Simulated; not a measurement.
**1T-CaCl2 monolayer in a perpendicular field**

Wanted: the out-of-plane response of the 1T-CaCl2 monolayer. A positive field points along +c.

Calculated with an electronic-structure code; plane-wave DFT, PBE-D3(BJ), built-in PAW (set soft_1); PAW set soft_1.

Report form: the programs' logs are mostly left out.

**1. Set-up**

The cell holds 3 atoms: 2 Cl and 1 Ca. Its edges and angles: a = 3.762 Å, b = 3.762 Å, c = 37.447 Å, α = 90.0°, β = 90.0°, γ = 120.0°. Vacuum lies along c.

Structure file:

```cif
data_structure
_symmetry_space_group_name_H-M 'P 1'
_symmetry_Int_Tables_number 1
_cell_length_a 3.7625
_cell_length_b 3.7625
_cell_length_c 37.4473
_cell_angle_alpha 90.000
_cell_angle_beta 90.000
_cell_angle_gamma 120.000
_cell_volume 459.09
loop_
_atom_site_label
_atom_site_type_symbol
_atom_site_fract_x
_atom_site_fract_y
_atom_site_fract_z
_atom_site_occupancy
Cl1 Cl 0.66667 0.33333 0.45664 1
Ca2 Ca 0.00000 0.00000 0.50000 1
Cl3 Cl 0.33333 0.66667 0.54336 1
```

**2. Relaxing the slab**

The starting cell is a guess, so the in-plane lattice and the atoms are relaxed first, with the slab cut off from its images along the normal.

Input file input.yaml:

```yaml
crystal:
  lattice:
    - [3.762452, 0.0, 0.0]
    - [-1.881226, 3.2583790125, 0.0]
    - [0.0, 0.0, 37.4473141628]
  atoms:
    - { symbol: Cl, position: [0.6666666667, 0.3333333333, 0.4566415611] }
    - { symbol: Ca, position: [0.0, 0.0, 0.5] }
    - { symbol: Cl, position: [0.3333333333, 0.6666666667, 0.5433584389] }
  periodic: [true, true, false]
kpoints:
  mp_grid: { grid: [12, 12, 1] }
hamiltonian:
  xc: pbe
  dispersion: d3bj
  pseudopotentials: { kind: paw, paw: { folder: soft_1 } }
scf:
  occupations: { method: fermi_dirac, width: 0.05 }
  convergence: { dr2_threshold: 1.0e-09 }
relax:
  f_tol: 0.004
  max_steps: 90
  cell: {}
output:
  write_potential: true
  write_density: true
  volumetric_format: npy
```

Command:

```console
> dft run input.yaml --threads 2 --pin off --max-ram 3072MiB --backend cpu --events-out ev --progress --plain --runs-dir out
```

Run time: 26 s. Hardware: 2 threads of Arm Neoverse V1, shared host; peak memory 0.67 GiB; 51 s of CPU time.

Relaxation path:

```
step  energy less that of the first step (eV)  largest force component (eV/Å)  volume (Å³)
   1                                   0.0000                          0.3157       459.09
   2                                  -0.1335                          0.3212       494.49
   3                                  -0.1813                          0.1820       513.36
   4                                  -0.2030                          0.0254       535.33
   5                                  -0.2033                          0.0026       537.53
  6*                                  -0.2036                          0.0026       537.53
```

Relaxation steps marked * repeat the geometry before them on a plane-wave basis chosen anew for their cell, so energy and pressure can jump there.

Forces are held to the 12 operations that the run works with; a distortion that breaks them can't arise in this run.

| cell as run | before | after | change |
| --- | --- | --- | --- |
| a (Å) | 3.762 | 4.071 | +8.2 % |
| b (Å) | 3.762 | 4.071 | +8.2 % |

The atoms that moved most (Å, along periodic axes as changes of fractional coordinates times the final cell, across vacuum about the mean position):

```csv
atom,dx,dy,dz,length
Cl1,0.000,0.000,0.204,0.204
Cl3,0.000,0.000,-0.204,0.204
```

Final coordinates:

```xyz
3
Lattice="4.0712 0.0000 0.0000 -2.0356 3.5258 0.0000 0.0000 0.0000 37.4473" Properties=species:S:1:pos:R:3
Cl    2.0356    1.1753   17.3041
Ca    0.0000    0.0000   18.7237
Cl    0.0000    2.3505   20.1432
```

This step gave:

| Quantity | Value |
| --- | --- |
| gap on the k-mesh | 5.795 eV |

The lattice constant a goes from 3.762 to 4.071 Å.

**3. Single point, field 0**

A sawtooth potential applies the field, turning back in the middle of the vacuum. With the dipole correction the typed value is the field outside the slab. The induced dipole is small, so the SCF threshold is tight.

The cell differs from the one that the last finished run ended in (c 37.447 → 20.839 Å).

Input file input.yaml:

```yaml
crystal:
  lattice:
    - [4.0712261224, 0.0, 0.0]
    - [-2.0356130612, 3.5257852466, 0.0]
    - [0.0, 0.0, 20.8390894018]
  atoms:
    - { symbol: Cl, position: [0.6666666667, 0.3333333333, 0.4318806751] }
    - { symbol: Ca, position: [0.0, 0.0, 0.5] }
    - { symbol: Cl, position: [0.3333333333, 0.6666666667, 0.5681193249] }
kpoints:
  mp_grid: { grid: [12, 12, 1] }
  band_path:
    path: [[0, 0, 0], [0.5, 0, 0], [0.33333333, 0.33333333, 0], [0, 0, 0]]
    npoints: 16
hamiltonian:
  xc: pbe
  dispersion: d3bj
  pseudopotentials: { kind: paw, paw: { folder: soft_1 } }
scf:
  occupations: { method: fermi_dirac, width: 0.02585 }
  convergence: { dr2_threshold: 1.0e-10 }
efield:
  axis: 3
  dipole_correction: true
  ramp_position: 0.97
  ramp_width: 0.06
  amplitude: 0
output:
  dos: { projected: true, e_range: [-6, 5] }
  write_potential: true
  write_density: true
  volumetric_format: npy
  elf: true
```

The job ended after 9.7 s (2 threads; peak memory 0.47 GiB; 19 s of CPU time).

This step gave:

| Property | Result |
| --- | --- |
| dipole along the normal | 1.95e-7 e·Å |
| gap along the path | 5.792 eV |
| smallest direct gap along the path | 6.053 eV |
| ionisation energy, upper face | 8.216 eV |
| electron affinity, upper face | 2.424 eV |
| gap, the smaller of path and mesh | 5.792 eV |

Running mean over a fixed 2.7 Å (it still follows the layers) of the planar mean; the ramp of the sawtooth is left out. Table of electron's electrostatic potential energy less the Fermi level by z:

z (Å), electron's electrostatic potential energy less the Fermi level (eV) and a bar from the least value:
```
      3.0       5.30 ##############################
      3.5       5.30 ##############################
      4.0       5.30 ##############################
      4.5       5.30 ##############################
      5.0       5.30 ##############################
      5.5       5.30 ##############################
      6.0       5.28 ##############################
      6.5       5.22 ##############################
      7.0       4.84 #############################
      7.5       3.59 #########################
      8.0       1.87 ####################
      8.5       0.21 ###############
      9.0      -1.88 #########
      9.5      -3.94 ###
     10.0      -4.84 
     10.5      -4.99 
     11.0      -4.68 #
     11.5      -3.37 #####
     12.0      -1.14 ###########
     12.5       0.75 #################
     13.0       2.43 ######################
     13.5       4.08 ##########################
     14.0       5.04 #############################
     14.5       5.25 ##############################
     15.0       5.29 ##############################
     15.5       5.30 ##############################
     16.0       5.30 ##############################
     16.5       5.30 ##############################
     17.0       5.30 ##############################
     17.5       5.30 ##############################
```

The density of states has structure finer than the step of the table below, so its rows give means over 0.25 eV, whole bins alone (the curve runs from -6 to 3.87 eV). Peaks (eV: height): -4.350: 12.6, -4.240: 20.5, -3.770: 15.8, -3.630: 15.0, -3.570: 34.9, -3.410: 15.0, -3.300: 9.66.

Density of states against energy, zero at the Fermi level of the run, which the smearing sets inside the gap; means over each step:

| energy (eV) | density of states (states/eV a cell) |
| --- | --- |
| -5.00 | 0 |
| -4.75 | 1.36 |
| -4.50 | 5.38 |
| -4.25 | 6.32 |
| -4.00 | 2.62 |
| -3.75 | 7.07 |
| -3.50 | 12.5 |
| -3.25 | 6.74 |
| -3.00 | 4.79 |
| -2.75 | 0 |
| -2.50 | 0 |
| -2.25 | 0 |
| -2.00 | 0 |
| -1.75 | 0 |
| -1.50 | 0 |
| -1.25 | 0 |
| -1.00 | 0 |
| -0.75 | 0 |
| -0.50 | 0 |
| -0.25 | 0 |
| 0.00 | 0 |
| 0.25 | 0 |
| 0.50 | 0 |
| 0.75 | 0 |
| 1.00 | 0 |
| 1.25 | 0 |
| 1.50 | 0 |
| 1.75 | 0 |
| 2.00 | 0 |
| 2.25 | 0 |
| 2.50 | 0 |
| 2.75 | 0.0112 |
| 3.00 | 2.05 |
| 3.25 | 3.31 |
| 3.50 | 2.64 |

Projected DOS per atom over height of the atomic layer and energy from the Fermi level. Layers: Cl Ca Cl from below.

Ten even steps from '_' (0.00 states/eV) to '@' (4.62 states/eV), each cell a mean:
```
______
______
______
______
______
______
______
______
______
______
______
______
______
______
______
**__**
@@__@@
==__==
**__**
______
______
______
```
Columns: height of the atomic layer (Å) from 9 to 11.8; rows upwards: energy from the Fermi level (eV) from -5.96 to 3.85.

Electronic bands along the path, in eV, zero at the Fermi level of the run, which the smearing sets inside the gap:

| point | band 9 | band 10 | band 11 | band 12 | band 13 | band 14 | band 15 | band 16 |
| --- | --- | --- | --- | --- | --- | --- | --- | --- |
| Γ | -3.79 | -3.04 | -3.01 | -3.01 | 3.29 | 3.59 | 3.59 | 4.19 |
| halfway | -3.73 | -3.60 | -3.24 | -2.94 | 3.17 | 4.16 | 4.19 | 4.38 |
| M | -3.60 | -3.53 | -3.38 | -3.32 | 2.88 | 4.46 | 4.75 | 5.35 |
| halfway | -3.82 | -3.60 | -3.34 | -3.34 | 3.24 | 4.29 | 4.42 | 5.20 |
| K | -4.24 | -3.56 | -3.37 | -3.37 | 3.85 | 4.05 | 4.05 | 5.27 |
| halfway | -3.78 | -3.64 | -3.34 | -2.96 | 3.43 | 3.71 | 4.50 | 4.63 |
| Γ | -3.79 | -3.04 | -3.01 | -3.01 | 3.29 | 3.59 | 3.59 | 4.19 |

ELF in the ca plane at fractional y = 0.000, with atoms of Ca within 0.2 Å of it. It is the smooth field of the valence electrons, not physical close to the nuclei.

Ten even steps from '0' (0.00) to '9' (0.85), each cell a mean:
```
00000000000000000000038999820000000000000000
00000000000000000000005898400000000000000000
00000000000000000124311232023421000000000000
00000000000000001357762000367753100000000000
00000000000000012478885102688864200000000000
00000000000000012578886202688874210000000000
00000000000000002467874101578764100000000000
00000000000000001245531010145542000000000000
00000000000000000012102676201210000000000000
00000000000000000000017999710000000000000000
00000000000000000000039999920000000000000000
```
Columns run along c (16.0 Å, from fractional 0.08 to 0.85 of the cell), rows up along a (4.1 Å). Atoms in or near the plane, at fractional coordinates: Ca at (0.50, 0.00).

Valence density in the ca plane at fractional y = 0.000, with atoms of Ca within 0.2 Å of it. It is the smooth field of the valence electrons, not physical close to the nuclei.

Values in e/Å³, 6 rows by 16 columns, each cell a mean:
```
0.0 0.0 0.0 0.0 0.0 0.0 0.0 0.1 2.6 1.7 0.0 0.0 0.0 0.0 0.0 0.0
0.0 0.0 0.0 0.0 0.0 0.0 0.0 0.1 0.2 0.2 0.1 0.0 0.0 0.0 0.0 0.0
0.0 0.0 0.0 0.0 0.0 0.0 0.1 0.2 0.1 0.1 0.2 0.0 0.0 0.0 0.0 0.0
0.0 0.0 0.0 0.0 0.0 0.0 0.1 0.2 0.1 0.1 0.2 0.0 0.0 0.0 0.0 0.0
0.0 0.0 0.0 0.0 0.0 0.0 0.0 0.1 0.6 0.4 0.1 0.0 0.0 0.0 0.0 0.0
0.0 0.0 0.0 0.0 0.0 0.0 0.0 0.1 3.5 2.4 0.0 0.0 0.0 0.0 0.0 0.0
```
Columns run along c (16.0 Å, from fractional 0.08 to 0.85 of the cell), rows up along a (4.1 Å). Atoms in or near the plane, at fractional coordinates: Ca at (0.50, 0.00).

Electrostatic potential energy in the ca plane at fractional y = 0.000, with atoms of Ca within 0.2 Å of it. With pseudopotentials it is smooth inside the atoms' cores, unlike the true potential.

Values in eV, 6 rows by 16 columns, each cell a mean:
```
  3   3   3   3   3   3   2  -4 -24 -20  -2   2   3   3   3   3
  3   3   3   3   3   3   2  -1  -8  -6   0   2   3   3   3   3
  3   3   3   3   3   3   2  -1  -1  -1   0   2   3   3   3   3
  3   3   3   3   3   3   2   0  -2  -1   0   2   3   3   3   3
  3   3   3   3   3   3   2  -2 -13 -10   0   2   3   3   3   3
  3   3   3   3   3   3   2  -5 -25 -22  -2   2   3   3   3   3
```
Columns run along c (16.0 Å, from fractional 0.08 to 0.85 of the cell; values clipped at the 3rd and 97th percentile), rows up along a (4.1 Å). Atoms in or near the plane, at fractional coordinates: Ca at (0.50, 0.00).

The gap is 5.79 eV, with the valence edge 8.22 eV and the conduction edge 2.42 eV under the upper vacuum level.

**4. Single point, field 0.1 V/Å**

input.yaml, as its differences from that of step 3:

```diff
@@ -24,7 +24,6 @@
   dipole_correction: true
-  ramp_position: 0.97
-  ramp_width: 0.06
-  amplitude: 0
+  ramp_position: 0.9386
+  ramp_width: 0.1228
+  amplitude: 0.1
 output:
-  dos: { projected: true, e_range: [-6, 5] }
   write_potential: true
@@ -32,2 +31 @@
   volumetric_format: npy
-  elf: true
```

Elapsed: 9.7 s, on 2 threads; peak memory 0.43 GiB; 19 s of CPU time.

The dipole is 0.0288 e·Å, and the gap 5.791 eV.

**5. Atoms held, field -0.1 V/Å**

input.yaml, as its differences from that of step 4:

```diff
@@ -26,3 +26,3 @@
   ramp_width: 0.1228
-  amplitude: 0.1
+  amplitude: -0.1
 output:
```

Wall time 9.7 s (2 threads); peak memory 0.43 GiB; 19 s of CPU time.

The dipole is -0.0288 e·Å, and the gap 5.791 eV.

**6. Response, atoms held**

This step: plane-wave DFT, PBE-D3(BJ), built-in PAW (set soft_1); response to a field along the normal, atoms held; PAW set soft_1.

The dipoles give the slope, and the difference of two potentials shows where the field is screened.

Numbers from this step:

```yaml
equivalent_conductor_thickness_p_eps_0ae: 3.626 Å
distance_between_the_outer_atoms: 2.839 Å
```

The dipole of the cell by applied field:

```
applied field (V/Å)  dipole of the cell (e·Å)
            -0.1000                   -0.0288
             0.0000                    1.9e-7
             0.1000                    0.0288
```

Local field over the applied field, running mean. From the potentials at -0.1 and 0.1 V/Å; running mean over 2.5 Å. Table of local field over applied field by z:

z (Å), local field over applied field and a bar from the least value:
```
      4.5      1.000 ##############################
      5.0      0.999 ##############################
      5.5      0.996 ##############################
      6.0      0.986 #############################
      6.5      0.956 ############################
      7.0      0.883 #########################
      7.5      0.758 ####################
      8.0      0.610 ##############
      8.5      0.469 ########
      9.0      0.363 ###
      9.5      0.306 #
     10.0      0.291 
     10.5      0.288 
     11.0      0.293 
     11.5      0.319 #
     12.0      0.391 ####
     12.5      0.512 #########
     13.0      0.658 ################
     13.5      0.803 ######################
     14.0      0.913 ##########################
     14.5      0.969 #############################
     15.0      0.990 ##############################
     15.5      0.997 ##############################
     16.0      0.999 ##############################
     16.5      1.000 ##############################
```

Electrons, planar mean, per unit field. Table of induced electron density by z:

```csv
z (Å),induced electron density (e/Å³ per V/Å)
4.5,9.9e-7
5.0,4.0e-6
5.5,1.5e-5
6.0,5.6e-5
6.5,1.9e-4
7.0,6.0e-4
7.5,0.00163
8.0,0.00314
8.5,0.00241
9.0,5.4e-4
9.5,-6.1e-4
10.0,-9.0e-4
10.5,1.8e-4
11.0,0.00110
11.5,1.8e-4
12.0,-9.8e-4
12.5,-0.00304
13.0,-0.00271
13.5,-0.00121
14.0,-4.2e-4
14.5,-1.3e-4
15.0,-3.7e-5
15.5,-9.8e-6
16.0,-2.6e-6
16.5,-6.3e-7
```

The smaller of the gaps on the path and on the k-mesh, counted as 0 under 0.03 eV; in a wide-gap layer a fall can come from a state in the tilted vacuum. The gap stays at 5.79 eV for applied field from -0.1 to 0.1 V/Å.

By hand: between -0.1 and 0.1 V/Å the dipole changes by 0.05753 e·Å, a slope of 0.2876 e·Å²/V. A perfect conductor of thickness t has p = ε₀AEt, so t = 180.95 × 0.2876 / 14.354 = 3.63 Å (e/ε₀ = 180.95 V·Å, A in Å²).

The induced dipole is that of a conductor 3.63 Å thick.

**7. Results**

```
gap without field                          : 5.79 eV
ionisation energy, upper face              : 8.22 eV
electron affinity, upper face              : 2.42 eV
equivalent conductor thickness, atoms held : 3.63 Å
```

What this shows: The induced dipole equals that of a perfect conductor 3.63 Å thick, while the outer atoms lie 2.84 Å apart; an out-of-plane ε follows only once a thickness t is chosen, by 1 − 1/ε = 3.63 Å / t. The gap stays within 0.01 eV of 5.79 eV over the fields run, up to 0.1 V/Å in size. Semilocal functionals give gaps that are too small, and excitons are not included.

[Logs are printed without paths, hosts, clocks, repeated set-up lines and the standing remarks that a program may print on its own settings, such as how far it seeks lower states.]

[Hosts, paths, dates, database ids (printed as entryN), source tags and the programs' standing remarks are cut or masked in the printed files.]

[Maps of the electrostatic potential energy from the program leave out the sawtooth potential of an applied field or a dipole correction, so their vacuum need not be flat; planar profiles and work functions include it.]
